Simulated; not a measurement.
# Phonon-limited resistivity of TlBi2 (P6/mmm), part 2 of 3

Question: is the lattice of TlBi2 (P6/mmm) stable, and if so, what are its coupling constant and resistivity?

DFT PBEsol, scalar-relativistic, plane waves, PAW; PAW set soft_1.

So far. Step 2 (Relaxation): The largest force is now zero by symmetry and the largest stress component 0.018 GPa. Step 3 (Relaxing tightly for phonons): The largest force is now zero by symmetry and the largest stress component 1.4e-4 GPa, small enough for phonons. The relaxed cell has a = 5.627, c = 3.345 Å (conventional setting).

**4. Coupling and resistivity: q 3×3×2, k 6×6×6, scattering 8×8×12**

Phonons, couplings and the Boltzmann equation in one run.

input.yaml

```yaml
crystal:
  lattice:
    - [5.6265355494, 0.0, 0.0]
    - [-2.8132677747, 4.8727227211, 0.0]
    - [0.0, 0.0, 3.3447116108]
  atoms:
    - { symbol: Tl, position: [0.0, 0.0, 0.0] }
    - { symbol: Bi, position: [0.6666666667, 0.3333333333, 0.5] }
    - { symbol: Bi, position: [0.3333333333, 0.6666666667, 0.5] }
kpoints:
  mp_grid: { grid: [6, 6, 6] }
hamiltonian:
  xc: pbesol
  pseudopotentials: { kind: paw, paw: { folder: soft_1 }, xc_functional: pbe }
scf:
  occupations: { method: methfessel_paxton, width: 0.2 }
output:
  eigenvalues: true
phonons:
  method: dfpt
  qmesh: [3, 3, 2]
  temperatures: { t_max: 1000, t_step: 50 }
  qpath:
    path:
      - [[0.0, 0.0, 0.0], [0.5, 0.0, 0.0], [0.33333333, 0.33333333, 0.0], [0.0, 0.0, 0.0], [0.0, 0.0, 0.5], [0.5, 0.0, 0.5], [0.33333333, 0.33333333, 0.5], [0.0, 0.0, 0.5]]
      - [[0.5, 0.0, 0.5], [0.5, 0.0, 0.0]]
    npoints: 6
  electrical_resistivity:
    mesh: [8, 8, 12]
    temperatures: [20.0, 50.0, 80.0, 100.0, 150.0, 200.0, 273.0, 300.0, 400.0, 500.0, 600.0, 800.0]
  superconductivity: { mesh: [8, 8, 12] }
```

Run with:

```sh
$ dft run input.yaml --threads 16 --pin off --max-ram 92160MiB --backend cuda --events-out ev --progress --plain --runs-dir out --max-vram 78GiB
```

Numbers of over 12 decimals in the logs are rounded to 6 here.

What it wrote:

```text
[...]
Crystal: 3 atoms, lattice volume = 91.700 Å³
Basis set: ecut = 420 eV, 1823 PW (Γ), exchange–correlation on 80×80×48 points (8 copies of the dense FFT grid, shifted against one another)
Bands: 26, of which v1, the nominal top of the filled ones, is band 22 counted from 1 (21 counted from 0)
Symmetry: 24 space group operations
k-points: 28 of 216
[...]
SCF iter   1: F=—  HF=-35786.973365 eV  |F-HF|=—  |Δ(HF+E_count)|=         —  Δρ=1.76e-2  dr2=9.04e-1  ethr=3.10e-3  ⟨swp⟩=5.9  Hψ=3487  notcnv=0
[...]
SCF iter   2: F=—  HF=-35786.697178 eV  |F-HF|=—  |Δ(HF+E_count)|=   2.76e-1  S|Δr|=    0.00e0  Δρ=6.34e-3  dr2=9.52e-2  ethr=2.10e-3  ⟨swp⟩=3.3  Hψ=1450  notcnv=0
[...]
SCF iter   9: F=-35786.661116 eV  HF=-35786.661116 eV  |F-HF|=0.00e0  |Δ(HF+E_count)|=  7.28e-12  S|Δr|=    0.00e0  Δρ=4.66e-8  dr2=1.86e-12  ethr=1.00e-12  ⟨swp⟩=6.4  Hψ=4861  notcnv=0
SCF 1 converged in 9 iterations: F = -35786.661116 eV  dr2 = 1.86e-12
[...]
phonons: the bands overlap, so this run is a metal and interpolates without the dipole-dipole term. If the crystal is really an insulator or semiconductor, its LO-TO splitting is missing
[...]
NSCF: frozen V_eff on 28 k-points, pencils in batches of 32, up to order 104
[...]
NSCF: frozen V_eff on 28 k-points
[...]
DFPT response loops at q = (0, 0, 0) (fractional): preconditioner auto → Kerker (q_TF=auto, 2.405 Å⁻¹) (partly filled bands, converged f_vac=0.000); β = 1.00, the filter's whole step (`scf.mixing.beta` (0.50) is not read by the response loops under this deck's `scf.mixing.preconditioner`; to damp them name `kerker` or `kerker_dos`, under which they read `scf.mixing.beta`, and type it under 1.00, their step now; both keys bind the ground state too); Anderson in place of MSR1; while a model of the screening serves, it and β = 1 on shorter waves in the place of filter and β
[...]
SCF 2 converged in 9 iterations: F = -35786.661116 eV  dr2 = 1.85e-12
[...]
SCF converged after 9 iterations
[...]
mean free path at 80 K (of a tensor a third of its trace): 19.1 nm by what each carries, 17.2 by the Fermi surface alone
  Hall coefficient in a weak field at 80 K (a third of the trace): 3.591e-11 m³/C (as a tensor it moves by 29.5 % between the two finest meshes); by each state's relaxation time: 2.818e-11 m³/C; by a constant relaxation time: -4.744e-11 m³/C
[...]
the resistivity times a path that all electrons share, by the Fermi surface of the deck's mesh alone (a third of the trace): 9.956e-16 Ω·m²
  not converged in the mesh (λ; λ_tr; the resistivity at 20 K by 68.72 %; the resistivity at 50 K by 78.97 %; the resistivity at 80 K by 66.07 %; the resistivity at 100 K by 58.00 %; the resistivity at 150 K by 50.43 %; the resistivity at 200 K by 46.02 %; the resistivity at 273 K by 41.98 %; the resistivity at 300 K by 41.47 %; the resistivity at 400 K by 39.51 %; the resistivity at 500 K by 39.17 %; the resistivity [...]
  vibrations of 18 cells: unjudged by the run; compare a larger repeat
  the changes of the potential over all sites missed a rigid shift's by 0.00 % (the site terms' by 0.04 %)
  between the force constants' wavevectors the phonons are obtained by Fourier interpolation alone: along a vector of fewer than three repeats the shortest translation of the supercell is 6.689 Å, and under 8.121 Å the phonon self-energy is left out by default: enlarge phonons.supercell (under dfpt, phonons.qmesh)
--- Superconductivity: potentials and phonons of a 3×3×2 supercell ---
           mesh         λ    ħω_log (meV)  μ* declared at (meV)
         8×8×12    1.2096           5.154                6.147
          4×4×6    3.7910           6.546                8.451
  λ by the species' shares of the modes' patterns: Tl 0.3386, Bi 0.8710
  with the Fermi level up to 11.9 meV (the hardest mode) off, states and modes as they are: density of states 0.7519 to 0.8370 /eV of one spin and cell, λ 1.1459 to 1.2329
  transition temperature on the deck's mesh (K), isotropic and anisotropic, restricted to the Fermi surface (FSR) and over the full bandwidth (FBW), and the last with the density of states resolved in a narrower window:
        μ*   McMillan   Allen–Dynes      iso. FSR      iso. FBW    aniso. FSR    aniso. FBW  narrow window
      0.08      5.814         6.377         6.260         6.260         6.467         6.460          6.456
      0.10      5.407         5.882         5.703         5.701         5.914         5.907          5.904
      0.12      5.002         5.404         5.167         5.165         5.383         5.376          5.373
      0.13      4.801         5.170         4.907         4.905         5.125         5.119          5.117
      0.14      4.602         4.941         4.654         4.651         4.873         4.868          4.866
      0.16      4.207         4.493         4.164         4.162         4.387         4.383          4.382
      0.20      3.440         3.641         3.258         3.260         3.484         3.485          3.487
  isotope coefficients −∂ln Tc/∂ln M under μ* = 0.13, the force constants as they are, of the isotropic transitions restricted to the Fermi surface and over the full bandwidth: Tl 0.106 and 0.106, Bi 0.350 and 0.350
  gaps at the Fermi level over the full bandwidth under μ* = 0.1, 1.477 K: 0.591 to 1.227 meV
[...]
not converged in the mesh (λ, the transition temperature): between neighbouring meshes, the two finest first, λ moves by 213.42 % and the anisotropic transition temperature over the full bandwidth at μ* = 0.13 by 81.89 %; converged means that the two finest part by at most 2.00 % and 5.00 %
  vibrations of 18 cells: unjudged by the run; compare a larger repeat
[...]
```

Elapsed: 20 s, on 1 × NVIDIA GB200 with 16 threads of Arm Neoverse V2, shared host; peak memory 1.7 GiB.

This step gave:

```yaml
zero_point_energy: 0.02797 eV/cell
share_of_imaginary_modes_in_the_plain_interpolation_between_solved_wavevectors: 0
highest_frequency_solved_or_plainly_interpolated: 96.11 cm⁻¹
debye_temperature_second_moment: 99 K
resistivity_at_300_k: 22.89 μΩ cm, mean of the axes
coupling_constant_lambda: 1.21
density_of_states_at_the_fermi_level: 0.8211 states/eV a spin and cell
log_mean_phonon_energy_omega_log: 5.154 meV
transport_coupling_constant_lambda_tr: 1.164, 1.164, 1.404 (xx, yy, zz)
drude_plasma_energy: 7.347, 7.347, 9.118 eV (xx, yy, zz)
resistivity_times_mean_free_path: 11.18, 11.18, 7.514 × 10⁻¹⁶ Ω m² (xx, yy, zz)
second_moment_phonon_energy_omega: 6.147 meV
```

Some points of the scattering mesh along the symmetry lines, up to three branches each (those of largest λ), at most 39 rows; the frequencies are those of the scattering step, which can differ from the solved and plainly interpolated ones; single rows converge slowly. Mode couplings:

```tsv
q1	q2	q3	branch	ħω (meV)	λ_q	half width (meV)
0.25	0.25	0	2	3.37	0.452	0.0132
0.25	0.25	0	5	4.86	0.176	0.0107
0.25	0.25	0	8	8.24	0.174	0.0305
0	0	0.3333	1	3.47	0.255	0.00791
0	0	0.3333	2	3.47	0.255	0.00791
0	0	0.3333	5	6.23	0.213	0.0214
0.375	0	0.5	1	3.88	0.209	0.00811
0.375	0	0.5	2	4.09	0.205	0.00881
0.375	0	0.5	4	6.28	0.377	0.0383
0.5	0	0.5	1	3.44	0.279	0.00849
0.5	0	0.5	2	3.94	0.19	0.00763
0.5	0	0.5	4	6.32	0.379	0.0391
0.5	0	0	4	4.33	0.336	0.0162
0.5	0	0	7	6.71	0.149	0.0173
0.5	0	0	8	8.35	0.204	0.0366
```

By its own test the run is not converged in the mesh. λ = 1.21 and 22.9 μΩ cm at 300 K. The run's own test puts 41 % between its two finest meshes on the component of the resistivity at 300 K that moves most, so it is not converged. By the run's own test λ moves by 213 % between its two finest scattering meshes.

**5. Coupling and resistivity: q 3×3×3, k 6×6×9, scattering 8×8×12**

The next rung changes the q mesh, which sets the reach of the force constants and couplings; the k mesh of the density and its response; the phonon self-energy between the q points, now taken in.

Changes to input.yaml since step 4:

```diff
@@ -10,3 +10,3 @@
 kpoints:
-  mp_grid: { grid: [6, 6, 6] }
+  mp_grid: { grid: [6, 6, 9] }
 hamiltonian:
@@ -20,3 +20,3 @@
   method: dfpt
-  qmesh: [3, 3, 2]
+  qmesh: [3, 3, 3]
   temperatures: { t_max: 1000, t_step: 50 }
```

What it wrote:

```text
[...]
Crystal: 3 atoms, lattice volume = 91.700 Å³
Basis set: ecut = 420 eV, 1823 PW (Γ), exchange–correlation on 80×80×48 points (8 copies of the dense FFT grid, shifted against one another)
Bands: 26, of which v1, the nominal top of the filled ones, is band 22 counted from 1 (21 counted from 0)
Symmetry: 24 space group operations
k-points: 35 of 324
[...]
0.12      5.102         5.536         5.274         5.273         5.546         5.537          5.550
      0.13      4.905         5.305         5.016         5.015         5.292         5.284          5.296
      0.14      4.709         5.077         4.764         4.764         5.043         5.037          5.047
      0.16      4.321         4.632         4.278         4.278         4.564         4.561          4.567
      0.20      3.565         3.786         3.378         3.382         3.676         3.679          3.678
[...]
vibrations of 27 cells: unjudged by the run; compare a larger repeat
[...]
[key lines of the parts left out:]
SCF converged after 11 iterations
```

It took 27 s on 1 × NVIDIA GB200 with 16 threads; peak memory 4.9 GiB; 3.6 min of CPU time.

This step gave:

```
zero point energy                                 : 0.02989 eV/cell
highest frequency, solved or plainly interpolated : 89.64 cm⁻¹
Debye temperature (second moment)                 : 106 K
resistivity at 300 K                              : 23.7 μΩ cm, mean of the axes
coupling constant λ                               : 1.249
density of states at the Fermi level              : 0.816 states/eV a spin and cell
log mean phonon energy ħω_log                     : 5.045 meV
transport coupling constant λ_tr                  : 1.24, 1.24, 1.411 (xx, yy, zz)
Drude plasma energy                               : 7.296, 7.296, 9.12 eV (xx, yy, zz)
resistivity times mean free path                  : 11.32, 11.32, 7.514 × 10⁻¹⁶ Ω m² (xx, yy, zz)
second-moment phonon energy ħω₂                   : 6.078 meV
```

The run reports squared frequencies that differ by up to 47 % between the solve mesh and the fine mesh. By its own test the run is not converged in the mesh. λ = 1.25 and 23.7 μΩ cm at 300 K, against 1.21 and 22.9 in the run with q 3×3×2, k 6×6×6, scattering 8×8×12 (+3.2 % and +3.5 %). The run's own test puts 40 % between its two finest meshes on the component of the resistivity at 300 K that moves most, more than that change; on the next coarser mesh the mean ρ changes by +1.4 % between the two runs, against +3.5 % on the finest. By the run's own test λ moves by 284 % between its two finest scattering meshes.

**6. Electron–phonon run: q 3×3×4, k 9×9×12, scattering 12×12×16**

The next rung changes the q mesh, which sets the reach of the force constants and couplings; the k mesh of the density and its response; the scattering mesh, which samples the Fermi surface.

Changes to input.yaml since step 5:

```diff
@@ -10,3 +10,3 @@
 kpoints:
-  mp_grid: { grid: [6, 6, 9] }
+  mp_grid: { grid: [9, 9, 12] }
 hamiltonian:
@@ -20,3 +20,3 @@
   method: dfpt
-  qmesh: [3, 3, 3]
+  qmesh: [3, 3, 4]
   temperatures: { t_max: 1000, t_step: 50 }
@@ -28,4 +28,4 @@
   electrical_resistivity:
-    mesh: [8, 8, 12]
+    mesh: [12, 12, 16]
     temperatures: [20.0, 50.0, 80.0, 100.0, 150.0, 200.0, 273.0, 300.0, 400.0, 500.0, 600.0, 800.0]
-  superconductivity: { mesh: [8, 8, 12] }
+  superconductivity: { mesh: [12, 12, 16] }
```

What it wrote:

```text
[...]
Crystal: 3 atoms, lattice volume = 91.700 Å³
Basis set: ecut = 420 eV, 1823 PW (Γ), exchange–correlation on 80×80×48 points (8 copies of the dense FFT grid, shifted against one another)
Bands: 26, of which v1, the nominal top of the filled ones, is band 22 counted from 1 (21 counted from 0)
Symmetry: 24 space group operations
k-points: 84 of 972
[...]
0.12      4.868         5.301         5.149         5.152         5.471         5.465          5.471
      0.13      4.683         5.081         4.900         4.902         5.235         5.230          5.235
      0.14      4.499         4.865         4.656         4.658         5.005         5.000          5.005
      0.16      4.134         4.444         4.184         4.186         4.563         4.559          4.563
      0.20      3.422         3.643         3.308         3.311         3.756         3.755          3.755
[...]
vibrations of 36 cells: unjudged by the run; compare a larger repeat
[...]
[key lines of the parts left out:]
SCF converged after 10 iterations
```

Run time: 71 s. Hardware: 1 × NVIDIA GB200 with 16 threads; peak memory 8.2 GiB.

This step gave:

```yaml
zero_point_energy: 0.02881 eV/cell
highest_frequency_solved_or_plainly_interpolated: 84.81 cm⁻¹
debye_temperature_second_moment: 102 K
coupling_constant_lambda: 1.265
density_of_states_at_the_fermi_level: 0.7367 states/eV a spin and cell
log_mean_phonon_energy_omega_log: 4.736 meV
transport_coupling_constant_lambda_tr: 1.085, 1.085, 1.944 (xx, yy, zz)
drude_plasma_energy: 7.366, 7.366, 8.704 eV (xx, yy, zz)
resistivity_times_mean_free_path: 11.39, 11.39, 8.371 × 10⁻¹⁶ Ω m² (xx, yy, zz)
second_moment_phonon_energy_omega: 5.856 meV
```

The self-energy step met imaginary modes, so this run fell back to plain Fourier phonons and is not comparable with runs that kept it. By its own test the run is not converged in the mesh. λ = 1.26 and 23.7 μΩ cm at 300 K, against 1.25 and 23.7 in the run with q 3×3×3, k 6×6×9, scattering 8×8×12 (+1.3 % and +0.0 %). By the run's own test λ moves by 11 % between its two finest scattering meshes.

**7. The ladder**

Times are for 1 × NVIDIA GB200 with 16 threads of Arm Neoverse V2, shared host. The runs compared:

```tsv
no.	run	resistivity at 300 K (μΩ cm, mean of the axes)	coupling constant λ	log mean phonon energy ħω_log (meV)	time	memory (GiB)
1	q 3×3×2, k 6×6×6, scattering 8×8×12	22.89	1.21	5.154	20 s	1.7
2	q 3×3×3, k 6×6×9, scattering 8×8×12	23.7	1.249	5.045	27 s	4.9
3	q 3×3×4, k 9×9×12, scattering 12×12×16	23.7	1.265	4.736	71 s	8.2
```

The runs together, line α²F. Table of Eliashberg function α²F, α²F by phonon energy; read off at these points:

```tsv
phonon energy (meV)	q 3×3×2, k 6×6×6, scattering 8×8×12	q 3×3×3, k 6×6×9, scattering 8×8×12	q 3×3×4, k 9×9×12, scattering 12×12×16
0.250	1.2e-4	1.2e-5	0.00239
0.500	0.00102	1.9e-4	0.00780
0.750	0.00475	0.00113	0.00948
1.000	0.00914	0.00509	0.0103
1.250	0.0134	0.0105	0.0140
1.500	0.0198	0.0174	0.0190
1.750	0.0275	0.0290	0.0255
2.000	0.0389	0.0481	0.0348
2.250	0.0538	0.0908	0.0469
2.500	0.0722	0.340	0.0628
2.750	0.112	0.250	0.0933
3.000	0.170	0.236	0.249
3.250	0.313	0.227	0.417
3.500	0.504	0.313	0.697
3.677	0.753	0.397	0.923
3.750	0.717	0.391	0.967
4.000	0.650	0.587	0.625
4.250	0.538	0.659	0.622
4.422	0.388	0.692	0.627
4.500	0.406	0.571	0.547
4.750	0.388	0.422	0.353
5.000	0.427	0.379	0.336
5.250	0.325	0.291	0.402
5.500	0.348	0.446	0.364
5.750	0.350	0.411	0.347
6.000	0.391	0.419	0.342
6.250	0.575	0.459	0.450
6.377	0.824	0.406	0.461
6.500	0.609	0.343	0.502
6.750	0.449	0.332	0.374
7.000	0.373	0.322	0.310
7.250	0.319	0.307	0.302
7.500	0.459	0.337	0.258
7.587	0.579	0.415	0.241
7.750	0.239	0.340	0.272
8.000	0.205	0.344	0.322
8.250	0.435	0.476	0.256
8.425	0.501	0.354	0.187
8.500	0.450	0.324	0.164
8.750	0.373	0.556	0.121
9.000	0.441	0.629	0.504
9.250	0.720	1.06	1.05
9.356	1.10	1.26	1.12
9.449	0.894	1.46	1.37
9.500	0.852	1.40	1.41
9.542	0.818	1.35	1.44
9.750	0.452	0.551	0.473
10.000	0.343	0.0829	0.245
10.250	0.246	-	0.0794
10.500	0.101	-	-
10.750	0.0567	-	-
11.000	0.0503	-	-
11.250	0.0423	-	-
11.500	0.0233	-	-
11.750	0.00612	-	-
```

(Continued in part 3 of 3.)

[Logs are printed without paths, hosts, clocks, repeated set-up lines and the standing remarks that a program may print on its own settings, such as how far it seeks lower states.]

[Hosts, paths, dates, database ids (printed as entryN), source tags and the programs' standing remarks are cut or masked in the printed files.]
